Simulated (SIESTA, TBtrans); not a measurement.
# Transport through 1,5-pentanedithiolate between adatoms on two Cu(111) faces, 3 x 3 cell, part 2 of 2

A study of how the conductance of 1,5-pentanedithiolate between adatoms on two Cu(111) faces, 3 x 3 cell changes with the level of theory. The current runs along the third cell vector; the first and last atoms are layers of the leads.

SIESTA 5.4.2 and TBtrans 5.4.2; PBE, numerical atomic orbitals (DZP), PseudoDojo norm-conserving files converted to PSML; other levels are named step by step (the session's first sound run).

So far. Step 2 (The electrode): SIESTA lists orbital radii in bohr. The longest on the lead's atoms, 6.29 bohr, is 3.33 Å, so two such orbitals overlap up to 6.66 Å; the nearest atoms of layers two apart are 8.54 Å apart. The projectors of the pseudopotentials let the Hamiltonian reach a little farther than the overlap. Step 3 (Self-consistent junction, 0 V, case PBE, DZP): This run is periodic; the leads' self-energies come in only at the next step.

In doubt: a PseudoDojo file used here is known to give poor structures and forces (steps 4, 5, 6), which bears on pressures, cells, forces and phonons.

### Step 4. T(E) at 0 V, case PBE, DZP

This step: PBE, numerical atomic orbitals (DZP), PseudoDojo norm-conserving files converted to PSML; Hamiltonian of the periodic cell between leads' self-energies (TBtrans 5.4.2).

With the Hamiltonian fixed, the transmission follows on an energy grid along the real axis; no further self-consistency is needed.

The input, TBT.fdf:

```
TS.Voltage 0 eV
TBT.HS DEV.TSHS
%block TBT.k
  4 0 0 0.0
  0 4 0 0.0
  0 0 1 0.0
%endblock TBT.k
%block TBT.Contour.line
  from -1.02 eV to 1.02 eV
  delta 0.04 eV
  method mid-rule
%endblock TBT.Contour.line
TBT.T.Bulk true
TBT.DOS.Gf true
TBT.T.Eig 3
TBT.Elecs.Eta 0.0001 eV
%include DEV.fdf
```

The run is started by

```console
> OMP_NUM_THREADS=1 mpirun -n 4 tbtrans TBT.fdf > dzp.tbt0.out
```

Log:

```text
[set-up: chosen lines alone; mixer, timer, moment and ruler lines and repeats of a warning are left out throughout]
                           *  WELCOME TO TBtrans  *
reinit: Reading from file TBT.fdf
reinit: System Label: DEV
tbt: Number of transport k-points = 10
tbt: Electronic temperature (reference)             =  300.0000 K
tbt: No applied bias
tbt:           >> Electrodes <<
tbt: >> Left
tbt:   Chemical shift                               =    0.000000 eV
tbt:   Electronic temperature                       =  300.000000 K
tbt:   Electrode self-energy imaginary Eta          =  0.1000E-03 eV
tbt: >> Right
tbt:   Chemical shift                               =    0.000000 eV
tbt:   Electronic temperature                       =  300.000000 K
tbt:   Electrode self-energy imaginary Eta          =  0.1000E-03 eV
ts:              >> TBtrans contour <<
 Left principal cell is perfect!
 Right principal cell is perfect!
Region (37): [A]-device
  [ 28 -- 64 ]
  [ 1 -- 27 ]
  [ 28 -- 35 ]
  [ 65 -- 91 ]
  [ 46 -- 64 ]
Region (4): [TRI] device region
tbt: [memory] sum of electrode and sparse: 58.946 MB
tbt: Estimated file size of DEV.TBT.nc: 3.036 MB
[...]
Currents (ensure entire Fermi function window):
Left -> Right, V [V] / I [A]:  0.00000     V /  0.00000     A
Left -> Right, V [V] / P [W]:  0.00000     V /  0.00000     W
```

Run time: 33 min. Hardware: 4 MPI ranks of Arm Neoverse V1, shared host; peak memory 0.67 GiB.

This step gave:

| Quantity | Value |
| --- | --- |
| transmission at the Fermi level | 0.01647 |
| open channels of the lead | 7.310 |
| conductance | 0.01665 G₀ |

One spin. Transmission against energy, zero at the Fermi level:

| energy (eV) | transmission |
| --- | --- |
| -1.000 | 0.0619 |
| -0.920 | 0.112 |
| -0.880 | 0.154 |
| -0.800 | 0.208 |
| -0.720 | 0.232 |
| -0.640 | 0.183 |
| -0.600 | 0.147 |
| -0.520 | 0.0868 |
| -0.440 | 0.0553 |
| -0.360 | 0.0390 |
| -0.320 | 0.0328 |
| -0.240 | 0.0237 |
| -0.160 | 0.0165 |
| -0.120 | 0.0133 |
| -0.040 | 0.0123 |
| 0.000 | 0.0165 |
| 0.040 | 0.0212 |
| 0.120 | 0.0211 |
| 0.160 | 0.0181 |
| 0.240 | 0.0128 |
| 0.320 | 0.00938 |
| 0.360 | 0.00822 |
| 0.440 | 0.00658 |
| 0.520 | 0.00550 |
| 0.600 | 0.00476 |
| 0.640 | 0.00448 |
| 0.720 | 0.00404 |
| 0.800 | 0.00372 |
| 0.880 | 0.00499 |
| 0.920 | 0.00533 |
| 1.000 | 0.00487 |

At the mean Fermi level; k in fractions of b1, b2. Transmission by k:

| k1 | k2 | weight | t |
| --- | --- | --- | --- |
| -0.25 | -4.30e-18 | 0.125 | 0.02153 |
| 0 | 0 | 0.0625 | 0.03292 |
| 0.5 | 8.61e-18 | 0.0625 | 0.008162 |
| -0.25 | 0.25 | 0.125 | 0.009217 |
| 0 | 0.25 | 0.125 | 0.02746 |
| 0.25 | 0.25 | 0.125 | 0.02559 |
| 0.5 | 0.25 | 0.125 | 0.009005 |
| -0.25 | 0.5 | 0.125 | 0.009734 |
| 0 | 0.5 | 0.0625 | 0.008558 |
| 0.5 | 0.5 | 0.0625 | 0.008901 |

One spin. Table of open channels of the lead by energy, zero at the Fermi level:

```csv
energy (eV),open channels of the lead
-1.000,5.69
-0.960,5.69
-0.880,5.81
-0.840,5.81
-0.800,5.81
-0.720,5.81
-0.680,5.81
-0.640,5.81
-0.560,6.56
-0.520,6.56
-0.440,6.56
-0.400,6.56
-0.360,6.56
-0.280,7.31
-0.240,7.68
-0.200,7.68
-0.120,7.68
-0.080,7.31
-0.040,7.31
0.000,7.31
0.040,7.31
0.080,7.31
0.120,7.31
0.200,7.31
0.240,7.31
0.280,7.31
0.360,7.31
0.400,7.31
0.440,7.31
0.520,7.31
0.560,7.31
0.640,7.31
0.680,7.31
0.720,7.31
0.800,7.31
0.840,7.30
0.880,7.31
0.960,7.31
1.000,7.31
```

Table of eigenchannel transmission by energy, zero at the Fermi level:

| energy (eV) | channel 1 | channel 2 | channel 3 |
| --- | --- | --- | --- |
| -1.000 | 0.0612 | 6.8e-4 | 4.6e-7 |
| -0.920 | 0.112 | 6.1e-4 | 6.7e-7 |
| -0.800 | 0.207 | 3.7e-4 | 1.0e-6 |
| -0.720 | 0.232 | 2.6e-4 | 1.3e-6 |
| -0.600 | 0.146 | 1.4e-4 | 1.5e-6 |
| -0.520 | 0.0867 | 1.0e-4 | 1.8e-6 |
| -0.440 | 0.0552 | 7.5e-5 | 1.9e-6 |
| -0.320 | 0.0328 | 5.2e-5 | 2.1e-6 |
| -0.240 | 0.0237 | 4.3e-5 | 2.3e-6 |
| -0.160 | 0.0164 | 3.7e-5 | 2.5e-6 |
| -0.040 | 0.0123 | 2.4e-5 | 2.7e-6 |
| 0.000 | 0.0165 | 2.1e-5 | 2.8e-6 |
| 0.040 | 0.0212 | 2.0e-5 | 2.9e-6 |
| 0.160 | 0.0181 | 1.6e-5 | 3.2e-6 |
| 0.240 | 0.0128 | 1.5e-5 | 3.3e-6 |
| 0.320 | 0.00937 | 1.4e-5 | 3.5e-6 |
| 0.440 | 0.00656 | 1.2e-5 | 3.7e-6 |
| 0.520 | 0.00549 | 1.1e-5 | 3.9e-6 |
| 0.600 | 0.00475 | 1.1e-5 | 4.1e-6 |
| 0.720 | 0.00403 | 1.0e-5 | 4.1e-6 |
| 0.800 | 0.00371 | 1.0e-5 | 4.0e-6 |
| 0.920 | 0.00531 | 1.0e-5 | 3.2e-6 |
| 1.000 | 0.00486 | 1.0e-5 | 3.2e-6 |

The conductance is 0.0166 G0. At the Fermi level one eigenchannel carries it, with T = 0.016 (means over the transverse mesh). By hand: With G0 = 2e²/h = 77.48 µS, G = 0.0166 × 77.48 µS = 1.29 µS, a resistance of 775 kΩ a cell.

### Step 5. The junction at zero bias, case basis SZP

This step: PBE, numerical atomic orbitals (SZP), PseudoDojo norm-conserving files converted to PSML; periodic run of the junction (SIESTA 5.4.2).

Changed here: basis SZP. A smaller basis is cheaper as a rule and a larger one more complete; the conductance shows what that is worth. The electrode was run again at this level first.

The input, DEV.fdf:

```
SystemLabel DEV
NumberOfAtoms 91
NumberOfSpecies 4
%block ChemicalSpeciesLabel
  1 29 Cu
  2 16 S
  3 1 H
  4 6 C
%endblock ChemicalSpeciesLabel
LatticeConstant 1.0 Ang
%block LatticeVectors
  7.721606 0.000000 0.000000
  3.860803 6.687107 0.000000
  0.000000 0.000000 28.622241
%endblock LatticeVectors
AtomicCoordinatesFormat Ang
%block AtomicCoordinatesAndAtomicSpecies
  0.000000 0.000000 1.050777 1
  1.286934 2.229036 1.050777 1
  2.573869 4.458071 1.050777 1
  2.573869 0.000000 1.050777 1
  3.860803 2.229036 1.050777 1
  5.147737 4.458071 1.050777 1
  5.147737 0.000000 1.050777 1
  6.434672 2.229036 1.050777 1
  7.721606 4.458071 1.050777 1
  1.286934 0.743012 3.152332 1
  2.573869 2.972048 3.152332 1
  3.860803 5.201083 3.152332 1
  3.860803 0.743012 3.152332 1
  5.147737 2.972048 3.152332 1
  6.434672 5.201083 3.152332 1
  6.434672 0.743012 3.152332 1
  7.721606 2.972048 3.152332 1
  9.008540 5.201083 3.152332 1
  2.573869 1.486024 5.253887 1
  3.860803 3.715059 5.253887 1
  5.147737 5.944095 5.253887 1
  5.147737 1.486024 5.253887 1
  6.434672 3.715059 5.253887 1
  7.721606 5.944095 5.253887 1
  7.721606 1.486024 5.253887 1
  9.008540 3.715059 5.253887 1
  10.295475 5.944095 5.253887 1
  3.860803 2.229036 7.145287 1
  5.585694 1.107846 8.195811 2
  6.588846 2.717196 9.664217 3
[... 55 atom lines left out ...]
  5.147737 1.486024 27.571464 1
  6.434672 3.715059 27.571464 1
  7.721606 5.944095 27.571464 1
  7.721606 1.486024 27.571464 1
  9.008540 3.715059 27.571464 1
  10.295475 5.944095 27.571464 1
%endblock AtomicCoordinatesAndAtomicSpecies
XC.Functional GGA
XC.Authors PBE
PAO.BasisSize SZP
PAO.EnergyShift 0.01 Ry
PAO.SplitNorm 0.15
Mesh.Cutoff 300 Ry
ElectronicTemperature 300 K
Spin non-polarized
MaxSCFIterations 200
SCF.MustConverge true
SCF.DM.Tolerance 0.0001
SCF.H.Tolerance 0.001 eV
SCF.Mixer.Method Pulay
SCF.Mixer.Weight 0.05
SCF.Mixer.History 10
WriteMullikenPop 1
%block kgrid.MonkhorstPack
  4 0 0 0.0
  0 4 0 0.0
  0 0 2 0.0
%endblock kgrid.MonkhorstPack
%block TS.Elecs
  Left
  Right
%endblock TS.Elecs
%block TS.Elec.Left
  HS ELEC.TSHS
  chemical-potential Left
  semi-inf-direction -A3
  electrode-position 1
  bulk false
  Eta 0.0001 eV
  Out-of-core true
  tbt.Out-of-core false
%endblock TS.Elec.Left
%block TS.Elec.Right
  HS ELEC.TSHS
  chemical-potential Right
  semi-inf-direction +A3
  electrode-position end -1
  bulk false
  Eta 0.0001 eV
  Out-of-core true
  tbt.Out-of-core false
%endblock TS.Elec.Right
%block TS.ChemPots
  Left
  Right
%endblock TS.ChemPots
%block TS.ChemPot.Left
  mu V/2
  contour.eq
    begin
      C-Left
      T-Left
    end
%endblock TS.ChemPot.Left
%block TS.Contour.C-Left
  part circle
  from -130.0 eV + V/2 to -10 kT + V/2
  points 40
  method g-legendre
%endblock TS.Contour.C-Left
%block TS.Contour.T-Left
  part tail
  from prev to inf
  points 10
  method g-fermi
%endblock TS.Contour.T-Left
%block TS.ChemPot.Right
  mu -V/2
  contour.eq
    begin
      C-Right
      T-Right
    end
%endblock TS.ChemPot.Right
%block TS.Contour.C-Right
  part circle
  from -130.0 eV - V/2 to -10 kT - V/2
  points 40
  method g-legendre
%endblock TS.Contour.C-Right
%block TS.Contour.T-Right
  part tail
  from prev to inf
  points 10
  method g-fermi
%endblock TS.Contour.T-Right
TS.Elecs.Neglect.Principal true
TS.Contours.Eq.Pole 2.5 eV
%block TS.Contours.nEq
  neq
%endblock TS.Contours.nEq
%block TS.Contour.nEq.neq
  part line
  from -|V|/2 - 5 kT to |V|/2 + 5 kT
  delta 0.02 eV
  method mid-rule
%endblock TS.Contour.nEq.neq
SaveElectrostaticPotential true
DM.UseSaveDM true
SolutionMethod diagon
TS.HS.Save true
```

The run is started by

```console
> OMP_NUM_THREADS=1 mpirun -n 4 siesta DEV.fdf > szp.scf0.out
```

Log:

```text
[...]
initatomlists: Number of atoms, orbitals, and projectors:     91  1065  1458
siesta: k-grid: Number of k-points = 23
Attempting to read DM from file... Failed...
InitMesh: MESH = 72 x 72 x 300 = 1555200
[...]
iscf     Eharris(eV)        E_KS(eV)     FreeEng(eV)     dDmax    Ef(eV) dHmax(eV)
[...]
scf:   25  -383248.769082  -383248.769074  -383248.837653  0.000049 -2.408360  0.003720
   scf:   26  -383248.769096  -383248.769086  -383248.837663  0.000115 -2.408892  0.002438
   scf:   27  -383248.769103  -383248.769095  -383248.837667  0.000084 -2.409350  0.001143
   scf:   28  -383248.769103  -383248.769099  -383248.837668  0.000043 -2.409604  0.000724
[...]
SCF Convergence by DM+H criterion
max |DM_out - DM_in|         :     0.0000429075
max |H_out - H_in|      (eV) :     0.0007235490
SCF cycle converged after 28 iterations
siesta:         Total = -383248.769099
siesta:         Fermi =      -2.409604
dhscf: Vacuum level (max, mean) =    2.103947    1.755401 eV
Job completed
```

It took 20 min on 4 MPI ranks; peak memory 1.4 GiB.

Numbers from this step:

| Property | Result |
| --- | --- |
| free energy | -383248.8377 eV |
| Fermi energy | -2.410 eV |
| orbitals | 1065 |

The largest force on an atom between the electrode layers is 2.8 eV/Å, so this geometry lies well off its minimum at this level.

### Step 6. Transmission at zero bias, case basis SZP

This step: PBE, numerical atomic orbitals (SZP), PseudoDojo norm-conserving files converted to PSML; Hamiltonian of the periodic cell between leads' self-energies (TBtrans 5.4.2).

TBT.fdf is that of step 4.

The run is started by

```console
> OMP_NUM_THREADS=1 mpirun -n 4 tbtrans TBT.fdf > szp.tbt0.out
```

Log:

```text
[set-up: chosen lines alone; mixer, timer, moment and ruler lines and repeats of a warning are left out throughout]
                           *  WELCOME TO TBtrans  *
reinit: Reading from file TBT.fdf
reinit: System Label: DEV
tbt: Number of transport k-points = 10
tbt: Electronic temperature (reference)             =  300.0000 K
tbt: No applied bias
tbt:           >> Electrodes <<
tbt: >> Left
tbt:   Chemical shift                               =    0.000000 eV
tbt:   Electronic temperature                       =  300.000000 K
[...]
tbt:   Electronic temperature                       =  300.000000 K
tbt:   Electrode self-energy imaginary Eta          =  0.1000E-03 eV
ts:              >> TBtrans contour <<
 Left principal cell is perfect!
 Right principal cell is perfect!
Region (37): [A]-device
  [ 28 -- 64 ]
  [ 1 -- 27 ]
  [ 28 -- 35 ]
  [ 65 -- 91 ]
  [ 46 -- 64 ]
Region (4): [TRI] device region
tbt: [memory] sum of electrode and sparse: 32.948 MB
tbt: Estimated file size of DEV.TBT.nc: 2.096 MB
[...]
Currents (ensure entire Fermi function window):
Left -> Right, V [V] / I [A]:  0.00000     V /  0.00000     A
Left -> Right, V [V] / P [W]:  0.00000     V /  0.00000     W
```

Elapsed: 11 min, on 4 MPI ranks; peak memory 0.43 GiB.

Numbers from this step:

```
transmission at the Fermi level : 0.006710
conductance                     : 0.008032 G₀
```

One spin. Transmission against energy, zero at the Fermi level:

```
energy (eV)  transmission
     -1.000        0.0530
     -0.920        0.0917
     -0.880         0.119
     -0.800         0.169
     -0.720         0.154
     -0.640         0.105
     -0.600        0.0803
     -0.520        0.0456
     -0.440        0.0290
     -0.360        0.0214
     -0.320        0.0193
     -0.240        0.0155
     -0.160        0.0117
     -0.120        0.0101
     -0.040       0.00711
      0.000       0.00671
      0.040       0.00876
      0.120        0.0144
      0.160        0.0141
      0.240        0.0105
      0.320       0.00752
      0.360       0.00651
      0.440       0.00513
      0.520       0.00427
      0.600       0.00371
      0.640       0.00351
      0.720       0.00320
      0.800       0.00299
      0.880       0.00288
      0.920       0.00366
      1.000       0.00422
```

The conductance is 0.00803 G0, 0.48 times that of the case PBE, DZP. That is a thermal mean; T at the Fermi level itself gives 0.00671 G0, and T(E) is not smooth near it. At the Fermi level one eigenchannel carries it, with T = 0.0067 (means over the transverse mesh).

### Step 7. Levels compared

This step: transmission of one junction over levels of basis, functional and code, with cost (SIESTA post-processed).

The levels are set side by side. They share one geometry, unless a row names other leads, so they differ by the settings that each row names.

Times from shared hosts. Ladder, by row:

```csv
level,program,"T at E_F, sum over listed spins",conductance (G0),r.m.s. of T(E) from the first row,"core-minutes, all zero-bias steps"
"PBE, DZP",TBtrans,0.01648,0.01665,0,365.4
basis SZP,TBtrans,0.00671,0.008032,0.02814,131.4
```

1e-10 stands for smaller values and for energies where a level's lead has no channel. Transmission against energy, zero at the Fermi level:

```csv
energy (eV),"PBE, DZP",basis SZP
-1.000,0.0619,0.0530
-0.920,0.112,0.0917
-0.800,0.208,0.169
-0.720,0.232,0.154
-0.600,0.147,0.0803
-0.520,0.0868,0.0456
-0.440,0.0553,0.0290
-0.320,0.0328,0.0193
-0.240,0.0237,0.0155
-0.160,0.0165,0.0117
-0.040,0.0123,0.00711
0.000,0.0165,0.00671
0.040,0.0212,0.00876
0.160,0.0181,0.0141
0.240,0.0128,0.0105
0.320,0.00938,0.00752
0.440,0.00658,0.00513
0.520,0.00550,0.00427
0.600,0.00476,0.00371
0.720,0.00404,0.00320
0.800,0.00372,0.00299
0.920,0.00533,0.00366
1.000,0.00487,0.00422
```

### Step 8. Summary of results

```json
{
  "conductance, PBE, DZP": "0.0166 G₀",
  "conductance, basis SZP": "0.00803 G₀"
}
```

In words: The conductance is 0.0166 G0 by PBE, DZP and spans 0.00803 (basis SZP) to 0.0166 G0 (PBE, DZP) over the 2 levels of the ladder counted here; side tests aren't counted. So the choice decides the result. Among rungs that give a conductance the cost spans 131 to 365 core-minutes on shared hosts, where costs within about 30 % count as alike and the number of cycles enters too; no other level comes within 10 % of the conductance by PBE, DZP. The geometry stands as built, unrelaxed; at zero bias the first case bears forces up to 1.8 eV/Å on atoms away from the electrode layers. Semilocal functionals misplace molecular levels, as a rule towards the Fermi level. The lower face lies in the electrode layer itself, so the junction's own Hamiltonian is kept there and the leads enter by their self-energies alone. In the case basis SZP T(E) doesn't run one way near the Fermi level; it lies from 0.0067 to 0.012 within 0.08 eV. The transverse mesh and the energy step were not refined, so the conductance is not shown to be converged. Of the session's 7 records, 1 is not shown: repeated electrode runs and relaxations, cycles of the same form as earlier ones, some side tests of settings, or summaries that rest on unsound runs.

[Logs are printed without paths, hosts, clocks, repeated set-up lines and the standing remarks that a program may print on its own settings, such as how far it seeks lower states.]

[Hosts, paths, dates, database ids (printed as entryN), source tags and the programs' standing remarks are cut or masked in the printed files.]

[The hand estimate by Mott's formula is printed only where it lies within 25 % of the full integral.]
